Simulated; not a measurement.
# One crystal, many levels of theory: SbAs (honeycomb monolayer)

Wanted: a ladder of band gaps for SbAs (honeycomb monolayer), from density functionals to G0W0.

Method: density functionals, hybrids and G0W0, plane waves, PAW.

## Step 1: Starting point

The cell holds 2 atoms: 1 As and 1 Sb. Its edges and angles: a = 3.831 Å, b = 3.831 Å, c = 26.200 Å, α = 90.0°, β = 90.0°, γ = 120.0°. Vacuum lies along c.

Structure file:

```cif
data_structure
_symmetry_space_group_name_H-M 'P 1'
_symmetry_Int_Tables_number 1
_cell_length_a 3.8314
_cell_length_b 3.8314
_cell_length_c 26.2000
_cell_angle_alpha 90.000
_cell_angle_beta 90.000
_cell_angle_gamma 120.000
_cell_volume 333.07
loop_
_atom_site_label
_atom_site_type_symbol
_atom_site_fract_x
_atom_site_fract_y
_atom_site_fract_z
_atom_site_occupancy
As1 As 0.33333 0.66667 0.52891 1
Sb2 Sb 0.66667 0.33333 0.47109 1
```

The structure was relaxed with PBE-D3(BJ). The runs that relaxed it are not among those shown. Spin-orbit coupling is left out unless a step names it. The Coulomb interaction is cut off across the vacuum.

The logs state that the PAW files were generated under PBE.

## Step 2: PBE on the 6×6×1 mesh

Levels along a band path and on the mesh show where this functional puts the band edges.

This step: DFT, PBE, plane waves, PAW; PAW set soft_1.

Input file input.yaml:

```yaml
crystal:
  lattice:
    - [3.8313664449, 0.0, 0.0]
    - [-1.9156832225, 3.3180606725, 0.0]
    - [0.0, 0.0, 26.2]
  atoms:
    - { symbol: As, position: [0.3333333333, 0.6666666667, 0.5289092242] }
    - { symbol: Sb, position: [0.6666666667, 0.3333333333, 0.4710907758] }
  periodic: [true, true, false]
kpoints:
  mp_grid: { grid: [6, 6, 1] }
  band_path:
    path:
      - [0, 0, 0]
      - [0.5, 0, 0]
      - [0.3333333333333, 0.3333333333333, 0]
      - [0, 0, 0]
    npoints: 10
hamiltonian:
  xc: pbe
  pseudopotentials: { kind: paw, paw: { folder: soft_1 } }
scf:
  occupations: { method: fermi_dirac, width: 0.02 }
  n_extra_bands: 4
output:
  eigenvalues: true
  forces: true
  stress: true
  write_density: true
  write_potential: true
  elf: true
  volumetric_format: npy
```

Launch:

```
$ dft run input.yaml --threads 4 --pin off --max-ram 17510MiB --backend cpu --events-out ev --progress --plain --runs-dir out
```

Numbers of over 12 decimals in the logs are rounded to 6 here.

The log of the run:

```text
scf.n_extra_bands = 4 over 15 filled bands (N_el = 30.0): the run solves 19 bands
Engine: dft, aarch64-unknown-linux-gnu
Pseudopotentials: kind: paw
Pseudopotential: As, paw, valence charge 15, recommended cutoff 420 eV (normal), soft_1/As.paw
Pseudopotential: Sb, paw, valence charge 15, recommended cutoff 420 eV (normal), soft_1/Sb.paw
Functional definition: PBE
  parameter kappa = 0.804
  parameter beta = 0.066725
  exchange = pbe_x(kappa = kappa, mu = beta*pi^2/3)
  correlation = pbe_c(beta = beta)
Crystal: 2 atoms, lattice volume = 333.073 Å³
Basis set: ecut = 420 eV, 6519 PW (Γ), exchange–correlation on 54×54×360 points (8 copies of the dense FFT grid, shifted against one another)
Bands: 19, of which v1, the nominal top of the filled ones, is band 15 counted from 1 (14 counted from 0)
Symmetry: 6 space group operations
Space group: P3m1 (ITA 156), of the structure as read, at distance tolerance 6.9e-5 Å
k-points: 7 of 36 (time reversal used)
Non-local potential: As, projectors of the file, l = 0: 2, l = 1: 2, l = 2: 3, l = 3: 1
Non-local potential: Sb, projectors of the file, l = 0: 2, l = 1: 2, l = 2: 2, l = 3: 1
PAW form: soft (Blöchl's): semilocal exchange-correlation on the pseudo side does not see the compensation charge
PAW one-centre angular grid: As, 590 points (default); XC on 64 Gauss nodes
PAW one-centre angular grid: Sb, 590 points (default); XC on 64 Gauss nodes
Initial density: superposition of atomic densities (neutral atoms: chi_scale 0, normalization atom)
Initial wavefunctions: pseudopotential atomic-orbital guess
Functional: x = pbe(κ = 0.804, μ = 0.219515), c = pbe(β = 0.066725)
iter 1 solved again at ethr=2.52e-3 eV; its pass at ethr=3.10e-3 eV (dr2=7.57e-1 eV) is discarded
SCF iter   1: F=—  HF=-11340.716586 eV  |F-HF|=—  |Δ(HF+E_count)|=         —  Δρ=1.05e-2  dr2=7.76e-1  ethr=2.52e-3  ⟨swp⟩=1.0  Hψ=1195  notcnv=0
preconditioner: auto → none  [insulator: Δε(μ)=1.636 eV  Ē_g=8.835 eV  σ=0.020 eV  W_gap=1.00  n_scr=14 (ndim 8)  ℏωp=6.4 eV  f_vac=0.772  D(μ)=0.00/eV (n_scr^D=0)  ε∞_Penn≈1.5]
SCF iter   2: F=—  HF=-11341.150627 eV  |F-HF|=—  |Δ(HF+E_count)|=   4.34e-1  Δρ=1.16e-2  dr2=4.99e0  ethr=2.52e-3  ⟨swp⟩=5.3  Hψ=442  notcnv=0  recentre
SCF iter   3: F=—  HF=-11340.651866 eV  |F-HF|=—  |Δ(HF+E_count)|=   4.99e-1  Δρ=7.25e-3  dr2=3.73e-1  ethr=2.52e-3  ⟨swp⟩=5.3  Hψ=359  notcnv=0
SCF iter   4: F=—  HF=-11340.610945 eV  |F-HF|=—  |Δ(HF+E_count)|=   4.09e-2  Δρ=4.20e-3  dr2=4.82e-2  ethr=1.24e-3  ⟨swp⟩=2.9  Hψ=244  notcnv=0
SCF iter   5: F=—  HF=-11340.607091 eV  |F-HF|=—  |Δ(HF+E_count)|=   3.85e-3  Δρ=5.99e-4  dr2=3.79e-3  ethr=1.61e-4  ⟨swp⟩=3.7  Hψ=244  notcnv=0
SCF iter   6: F=—  HF=-11340.606505 eV  |F-HF|=—  |Δ(HF+E_count)|=   5.86e-4  Δρ=2.78e-4  dr2=9.37e-5  ethr=1.26e-5  ⟨swp⟩=2.7  Hψ=211  notcnv=0
SCF iter   7: F=—  HF=-11340.606533 eV  |F-HF|=—  |Δ(HF+E_count)|=   2.79e-5  Δρ=1.00e-4  dr2=1.92e-5  ethr=3.12e-7  ⟨swp⟩=3.4  Hψ=260  notcnv=0
SCF iter   8: F=—  HF=-11340.606534 eV  |F-HF|=—  |Δ(HF+E_count)|=   1.43e-6  Δρ=1.03e-5  dr2=5.40e-7  ethr=6.40e-8  ⟨swp⟩=2.9  Hψ=186  notcnv=0
SCF iter   9: F=-11340.606534 eV  HF=-11340.606534 eV  |F-HF|=2.40e-8  |Δ(HF+E_count)|=   5.29e-8  Δρ=3.50e-6  dr2=5.02e-8  ethr=3.33e-10  ⟨swp⟩=17.1  Hψ=1294  notcnv=0
SCF 1 converged in 9 iterations: F = -11340.606534 eV  dr2 = 5.02e-8
[...]
NSCF: frozen V_eff on 31 k-points
SCF converged after 9 iterations
Free energy (F): -11340.606534 eV
Harris-Foulkes:  -11340.606534 eV  (|F-HF|=2.40e-8)
Internal energy: -11340.606534 eV  (E = F + TS)
E sigma→0 (E₀):  -11340.606534 eV
Fermi energy:    -4.354173 eV
--- Per-component energies (eV) ---
  E_band       = -835.018935
  E_kinetic    = 258.526680
  E_local      = -39003.316998  (includes V_loc(G=0)·N_el)
  E_nonlocal   = -3.343640
  E_hartree    = 19272.566270
  E_xc         = -168.159683
  E_vxc        = -162.888649  (∫ρ·V_xc dr)
  E_paw        = -6556.931815  (= ΣΔE_a)
  E_vpaw       = -469.143387  (= ΣTr[D̂ρ^β])
  E_aug_tail   = 0.000133  (compensation charges beyond the density's cutoff)
  E_ewald      = 14860.052518
  E_smearing   = -0.000000  (= −TS)
  E_closure    = -0.000000  (closes the sum)
  Σ components = -11340.606534   (vs F -11340.606534, Δ=0.00e0)
--- Forces (eV/Å), atoms counted from 1 ---
  atom   1  As     0.00000000     0.00000000     0.03147386
  atom   2  Sb    -0.00000000    -0.00000000    -0.03147387
  max |Σ_I F_I| component: 1.52e-8 eV/Å
--- 2D stress c σ (N/m, compression-positive) ---
        0.595072      -0.000000       0.000000
       -0.000000       0.595072       0.000000
        0.000000       0.000000       0.000000
  P = ½ c Tr σ = 0.5951 N/m
--- Band table (eV; the first three rows and the last of 7) ---
  k-point 0: bands = [... 11 lower, -11.8506, -5.7223, -5.0577, -5.0577, -3.2517, -1.7283, -1.7283, -0.6171]
  k-point 1: bands = [... 11 lower, -11.8319, -7.0310, -5.6433, -5.5937, -2.9603, -1.4016 (-1.4016°), -1.2284, -0.1803]
  k-point 2: bands = [... 11 lower, -12.3680, -8.4074, -6.4390, -5.8850, -3.6287, -1.5959, -0.9471, 0.6588]
  k-point 6: bands = [... 11 lower, -13.5407, -9.0103, -7.1589, -6.7950, -3.4074, -1.3627, -0.6555, 2.2658]
  ° read free of the cell's end (the report's vacuum.weakly_bound_levels)
```

The job ended after 6.1 s (4 threads of Arm Neoverse N1, shared host; peak memory 0.55 GiB).

This step gave:

| Item | Value |
| --- | --- |
| filled bands | 15 |
| gap | 1.429 eV |
| valence top at | Γ |
| conduction bottom at | k = (0.000, 0.333, 0.000) |
| least direct gap | 1.806 eV |
| cell height | 26.20 Å |
| thickness between outer atoms | 1.515 Å |
| ionisation potential (top face) | 5.230 eV |
| electron affinity (top face) | 3.801 eV |

Over mesh and path the gap is 1.429 eV, from k = Γ to k = (0.000, 0.333, 0.000). The least direct gap found is 1.806 eV, at k = Γ.

## Step 3: PBE+SOC on the 6×6×1 mesh

This run has two-component orbitals with spin-orbit coupling.

This step: DFT, PBE with spin-orbit coupling, plane waves, PAW; PAW set soft_1.

input.yaml, the sections that differ from step 2:

```yaml
kpoints:
  mp_grid: { grid: [6, 6, 1] }
  band_path:
    path:
      - [0.0, 0.0, 0.0]
      - [0.5, 0.0, 0.0]
      - [0.3333333333, 0.3333333333, 0.0]
      - [0.0, 0.3333333333, 0.0]
    npoints: 1
hamiltonian:
  xc: pbe
  pseudopotentials: { kind: paw_fr, paw: { folder: soft_1 } }
scf:
  occupations: { method: fixed }
  n_extra_bands: 8
magnetization:
  noncollinear: true
  spin_orbit: true
# crystal, output: as in step 2
```

The log of the run:

```text
[...]
non-collinear run that drives no moment, with spin-orbit: no starting moment large enough to seed its density (crystal.atoms[].spin), no starting occupations that ask for one, no magnetisation constraint and no magnetic field, so the semilocal B_xc is pinned to zero
Crystal: 2 atoms, lattice volume = 333.073 Å³
Basis set: ecut = 420 eV, 6519 PW (Γ), exchange–correlation on 54×54×360 points (8 copies of the dense FFT grid, shifted against one another)
Bands: 38, of which v1, the nominal top of the filled ones, is band 30 counted from 1 (29 counted from 0)
Symmetry: 6 space group operations + 6 with time reversal
[...]
k-points: 7 of 36 (time reversal used)
Projection manifold: j_resolved (fully-relativistic pseudo-atomic orbitals)
[...]
--- Forces (eV/Å), atoms counted from 1 ---
  atom   1  As     0.00000000     0.00000000     0.03471104
  atom   2  Sb     0.00000000    -0.00000000    -0.03471277
  max |Σ_I F_I| component: 1.73e-6 eV/Å
--- 2D stress c σ (N/m, compression-positive) ---
        0.614796      -0.000000       0.000000
       -0.000000       0.614796       0.000000
        0.000000       0.000000       0.000000
  P = ½ c Tr σ = 0.6148 N/m
--- Band table (eV; the first three rows and the last of 7) ---
  k-point 0: bands = [... 26 lower, -5.1593, -5.1593, -4.8854, -4.8854, -3.2773, -3.2773, -1.9394 (-1.9394°), -1.9394 (-1.9394°), ... 4 higher]
  k-point 1: bands = [... 26 lower, -5.7923, -5.7326, -5.4755, -5.4702, -2.9939, -2.9644, -1.5132 (-1.5132°), -1.3630 (-1.3630°), ... 4 higher]
  k-point 2: bands = [... 26 lower, -6.4992, -6.4649, -5.8837, -5.8203, -3.6601, -3.5964, -1.6446, -1.5650, ... 4 higher]
  k-point 6: bands = [... 26 lower, -7.2653, -7.0794, -6.8193, -6.7553, -3.4448, -3.3676, -1.4467, -1.2788, ... 4 higher]
  ° read free of the cell's end (the report's vacuum.weakly_bound_levels)
[key lines of the parts left out:]
SCF converged after 9 iterations
Magnetization: |M| = 0.0000 μB,  M = (+0.0000, +0.0000, +0.0000) μB
Free energy (F): -11343.141381 eV
Fermi energy:    -4.885399 eV
```

Elapsed: 20 s, on 4 threads; peak memory 1.3 GiB.

Numbers from this step:

| Item | Value |
| --- | --- |
| gap | 1.225 eV |
| valence top at | Γ |
| conduction bottom at | k = (0.000, 0.333, 0.000) |
| least direct gap | 1.608 eV |
| cell height | 26.20 Å |
| thickness between outer atoms | 1.515 Å |
| ionisation potential (top face) | 5.055 eV |
| electron affinity (top face) | 3.830 eV |

Over mesh and listed points the gap is 1.225 eV, from k = Γ to k = (0.000, 0.333, 0.000). The least direct gap found is 1.608 eV, at k = Γ. PBE+SOC against PBE: 1.225 − 1.429 = −0.204 eV, with the same mesh, set of files (read in its fully relativistic form for the spin-orbit run) and cutoff, and both edges at the same k points. The spin-orbit run sees mesh and listed points alone, so its gap is an upper bound: the coupling can move an edge off these points, the more so as this crystal has no centre of inversion, and the change over the zone, its sign included where it is small, is not known.

## Step 4: HSE06 on the 6×6×1 mesh

HSE06 mixes in a quarter of exact exchange at short range.

This step: DFT, HSE06, plane waves, PAW; PAW set soft_1.

input.yaml, the sections that differ from step 3:

```yaml
hamiltonian:
  xc: hse06
  pseudopotentials: { kind: paw, paw: { folder: soft_1 } }
scf:
  occupations: { method: fixed }
  n_extra_bands: 4
output:
  eigenvalues: true
  write_density: true
  write_potential: true
  elf: true
  volumetric_format: npy
# crystal, kpoints: as in step 3
# magnetization: removed
```

The log of the run:

```text
[...]
davidson cushion auto → on  (no smearing: the cushion is to keep the highest requested band from converging to the state above it; pin scf.eigensolver.cushion to override)
Crystal: 2 atoms, lattice volume = 333.073 Å³
Basis set: ecut = 420 eV, 6519 PW (Γ)
Bands: 19, of which v1, the nominal top of the filled ones, is band 15 counted from 1 (14 counted from 0)
[... 1 set-up line as in the run before ...]
[...]
k-points: 7 of 36 (time reversal used)
[...]
--- Band table (eV; the first three rows and the last of 7) ---
  k-point 0: bands = [... 11 lower, -12.8818, -6.1837, -5.4698, -5.4698, -2.9567, -1.4228, -1.4228, -0.5245]
  k-point 1: bands = [... 11 lower, -12.8413, -7.5971, -6.1077, -6.0498, -2.7400, -1.0684, -0.8658, -0.0474]
  k-point 2: bands = [... 11 lower, -13.4191, -9.1580, -6.9908, -6.3621, -3.4879, -1.3099, -0.5553, 0.8038]
  k-point 6: bands = [... 11 lower, -14.7369, -9.8107, -7.7815, -7.3762, -3.2657, -1.0278, -0.2667, 2.5131]
  the weakly bound empty levels are not read free of the cell's end (exact_exchange)
[key lines of the parts left out:]
Free energy (F): -11345.976263 eV
Fermi energy:    -5.469767 eV
```

It took 2.1 min on 4 threads; peak memory 4.2 GiB.

Numbers from this step:

| Property | Result |
| --- | --- |
| gap | 1.982 eV |
| valence top at | Γ |
| conduction bottom at | k = (0.000, 0.333, 0.000) |
| least direct gap | 2.513 eV |
| ionisation potential (top face) | 5.649 eV |
| electron affinity (top face) | 3.667 eV |
| exact-exchange fraction | 0.25 |

Over mesh and listed points the gap is 1.982 eV, from k = Γ to k = (0.000, 0.333, 0.000). The least direct gap found is 2.513 eV, at k = Γ. HSE06 against PBE: 1.982 − 1.429 = +0.553 eV, with the same mesh, files and cutoff, and both edges at the same k points. The program's warnings for this run: xc potential rough in thin density.

## Step 5: G0W0@PBE, 6×6×1 mesh, 396 empty bands, screening to 65 eV, PAW set soft_1 files

G0W0 replaces the xc potential by a self-energy built once from the orbitals of the start. Levels are corrected in the window of bands that the input names, at points of the mesh.

This step: G0W0 on PBE, plane waves, PAW; PAW set soft_1.

Input file input.yaml:

```yaml
crystal:
  lattice:
    - [3.8313664449, 0.0, 0.0]
    - [-1.9156832225, 3.3180606725, 0.0]
    - [0.0, 0.0, 26.2]
  atoms:
    - { symbol: As, position: [0.3333333333, 0.6666666667, 0.5289092242] }
    - { symbol: Sb, position: [0.6666666667, 0.3333333333, 0.4710907758] }
  periodic: [true, true, false]
kpoints:
  mp_grid: { grid: [6, 6, 1] }
hamiltonian:
  xc: pbe
  pseudopotentials: { kind: paw, paw: { folder: soft_1 } }
scf:
  occupations: { method: fixed }
  convergence: { dr2_threshold: 1.0e-10 }
gw:
  n_empty_bands: 396
  ecut_chi: 65.0
  qp_bands: [v2, c2]
  qp_kpoints: band_edges
  screening: { model: contour_deformation }
```

The log of the run:

```text
[...]
Crystal: 2 atoms, lattice volume = 333.073 Å³
Basis set: ecut = 420 eV, 6519 PW (Γ)
Bands: 19, of which v1, the nominal top of the filled ones, is band 15 counted from 1 (14 counted from 0)
[... 1 set-up line as in the run before ...]
[...]
k-points: 7 of 36 (time reversal used)
[...]
1    17     -1.4016    -8.0124    -3.5364   -12.0351  0.7189    -0.9079    -0.9153  root
[...]
6    14     -7.1591   -15.0947     1.8967   -12.7071  0.6709    -7.6691    -7.6500  root
     6    15     -6.7952   -14.8755     1.6503   -12.6624  0.6923    -7.3727    -7.3580  root
     6    16     -3.4075    -7.3283    -3.0273   -10.7092  0.7309    -3.0497    -3.0539  root
     6    17     -1.3629    -7.3279    -3.7661   -11.5041  0.6899    -0.9481    -0.9528  root
[key lines of the parts left out:]
SCF converged after 12 iterations
Free energy (F): -11340.606527 eV
Fermi energy:    -5.057924 eV
```

The job ended after 4.9 min (4 threads; peak memory 3.8 GiB).

Numbers from this step:

| Property | Result |
| --- | --- |
| bands summed | 411 |
| plane waves in the screening matrix | 425 |
| G0W0 gap over the corrected points | 2.192 eV |
| k of the valence top | 0, 0, 0 |
| k of the conduction bottom | 0, 0.3333, 0 |
| starting gap on the mesh | 1.429 eV |
| Z at the valence top | 0.7246 |
| Z at the conduction bottom | 0.7370 |
| least direct G0W0 gap over the corrected points | 2.756 eV |

Over 6 of 7 irreducible mesh points the G0W0 gap is 2.192 eV, from k = Γ to k = (0.000, 0.333, 0.000). The PBE gap of this run on the mesh is 1.429 eV. The two states that bound the G0W0 gap lie that far apart at the start, so the correction of the gap is 2.192 − 1.429 = +0.763 eV.

## Step 6: All levels together

Each gap is the least one over the points named; times are wall times on shared hosts, not benchmarks. A G0W0 time includes the run's own self-consistent start. Runs with listed points see these and the mesh alone, so an edge that moves elsewhere is missed. Rows marked * are further runs, not shown as steps, whose inputs differ from the G0W0 step on the same start in the columns given; solver thresholds can differ too.

```
    level   mesh       files, cutoff  bands summed, screening                          points  gap (eV)  valence top      conduction bottom  least direct gap (eV)     time
      PBE  6×6×1  soft_1 PAW, 420 eV                        -                   mesh and path     1.429            Γ  (0.000, 0.333, 0.000)                  1.806    6.1 s
  PBE+SOC  6×6×1  soft_1 PAW, 420 eV                        -          mesh and listed points     1.225            Γ  (0.000, 0.333, 0.000)                  1.608     20 s
    HSE06  6×6×1  soft_1 PAW, 420 eV                        -          mesh and listed points     1.982            Γ  (0.000, 0.333, 0.000)                  2.513  2.1 min
G0W0@PBE*  6×6×1  soft_1 PAW, 420 eV               178, 36 eV  6 of 7 irreducible mesh points     2.024            Γ  (0.000, 0.333, 0.000)                  2.631     64 s
 G0W0@PBE  6×6×1  soft_1 PAW, 420 eV               411, 65 eV  6 of 7 irreducible mesh points     2.192            Γ  (0.000, 0.333, 0.000)                  2.756  4.9 min
```

## Step 7: Summary of results

```json
{
 "PBE, over mesh and path": "1.429 eV",
 "PBE+SOC, over mesh and listed points": "1.225 eV",
 "HSE06, over mesh and listed points": "1.982 eV",
 "G0W0@PBE (411 bands, 6×6×1), over 6 of 7 irreducible mesh points": "2.192 eV",
 "known limits": "finite bands, screening cutoff and k mesh; no spin-orbit coupling in G0W0; screening cutoff under 40 eV in some runs"
}
```

**Reading.** The rows run from 1.225 eV (PBE+SOC) to 2.192 eV (G0W0@PBE (411 bands, 6×6×1)). They differ in bands and screening cutoff of G0W0 and the points over which the gap was sought as well as in level, so only pairs that share these are like for like. PBE+SOC against PBE: 1.225 − 1.429 = −0.204 eV, with the same mesh, set of files (read in its fully relativistic form for the spin-orbit run) and cutoff, and both edges at the same k points. The spin-orbit run sees mesh and listed points alone, so its gap is an upper bound: the coupling can move an edge off these points, the more so as this crystal has no centre of inversion, and the change over the zone, its sign included where it is small, is not known. HSE06 against PBE: 1.982 − 1.429 = +0.553 eV, with the same mesh, files and cutoff, and both edges at the same k points. G0W0@PBE (411 bands, 6×6×1) moves the gap of its own start on the mesh by 2.192 − 1.429 = +0.763 eV, between the same two levels. Both edges that PBE shows over mesh and path lie at k points where levels were corrected. Levels at other points were not corrected, so a lower G0W0 gap elsewhere in the zone is not ruled out. What spin-orbit coupling does to the G0W0 levels was not computed, so no sum with the G0W0 gap is formed. For G0W0@PBE: from 178 bands and 36 eV to 411 bands and 65 eV the gap moves by 2.192 − 2.024 = +0.168 eV; bands and screening cutoff rise together, so their parts are not told apart. Two runs can't test a law of convergence, so the limit is not known. The G0W0 runs are scalar-relativistic. No pair of G0W0 runs that differ in the mesh alone is shown (6×6×1 is a supercell whose nearest images lie 23 Å apart), so the error from the mesh is not known here. G0W0 is shown with one set of atomic data (soft_1 PAW), so the error from the files is not known here. A screening cutoff under 40 eV is crude: G0W0@PBE with 178 bands at 36 eV.

[Paths, hosts, dates, memory and timing lines, banners, echoed tables and standing remarks are left out of the program output.]

[Logs are printed without paths, hosts, clocks, repeated set-up lines and the standing remarks that a program may print on its own settings, such as how far it seeks lower states.]

[Runs of the session that timed out or met a known fault of the program may be left out.]

[Cells called generated may have been cut or substituted from an entry of the Crystallography Open Database or the Materials Project.]

[Hosts, paths, dates, database ids (printed as entryN), source tags and the programs' standing remarks are cut or masked in the printed files.]
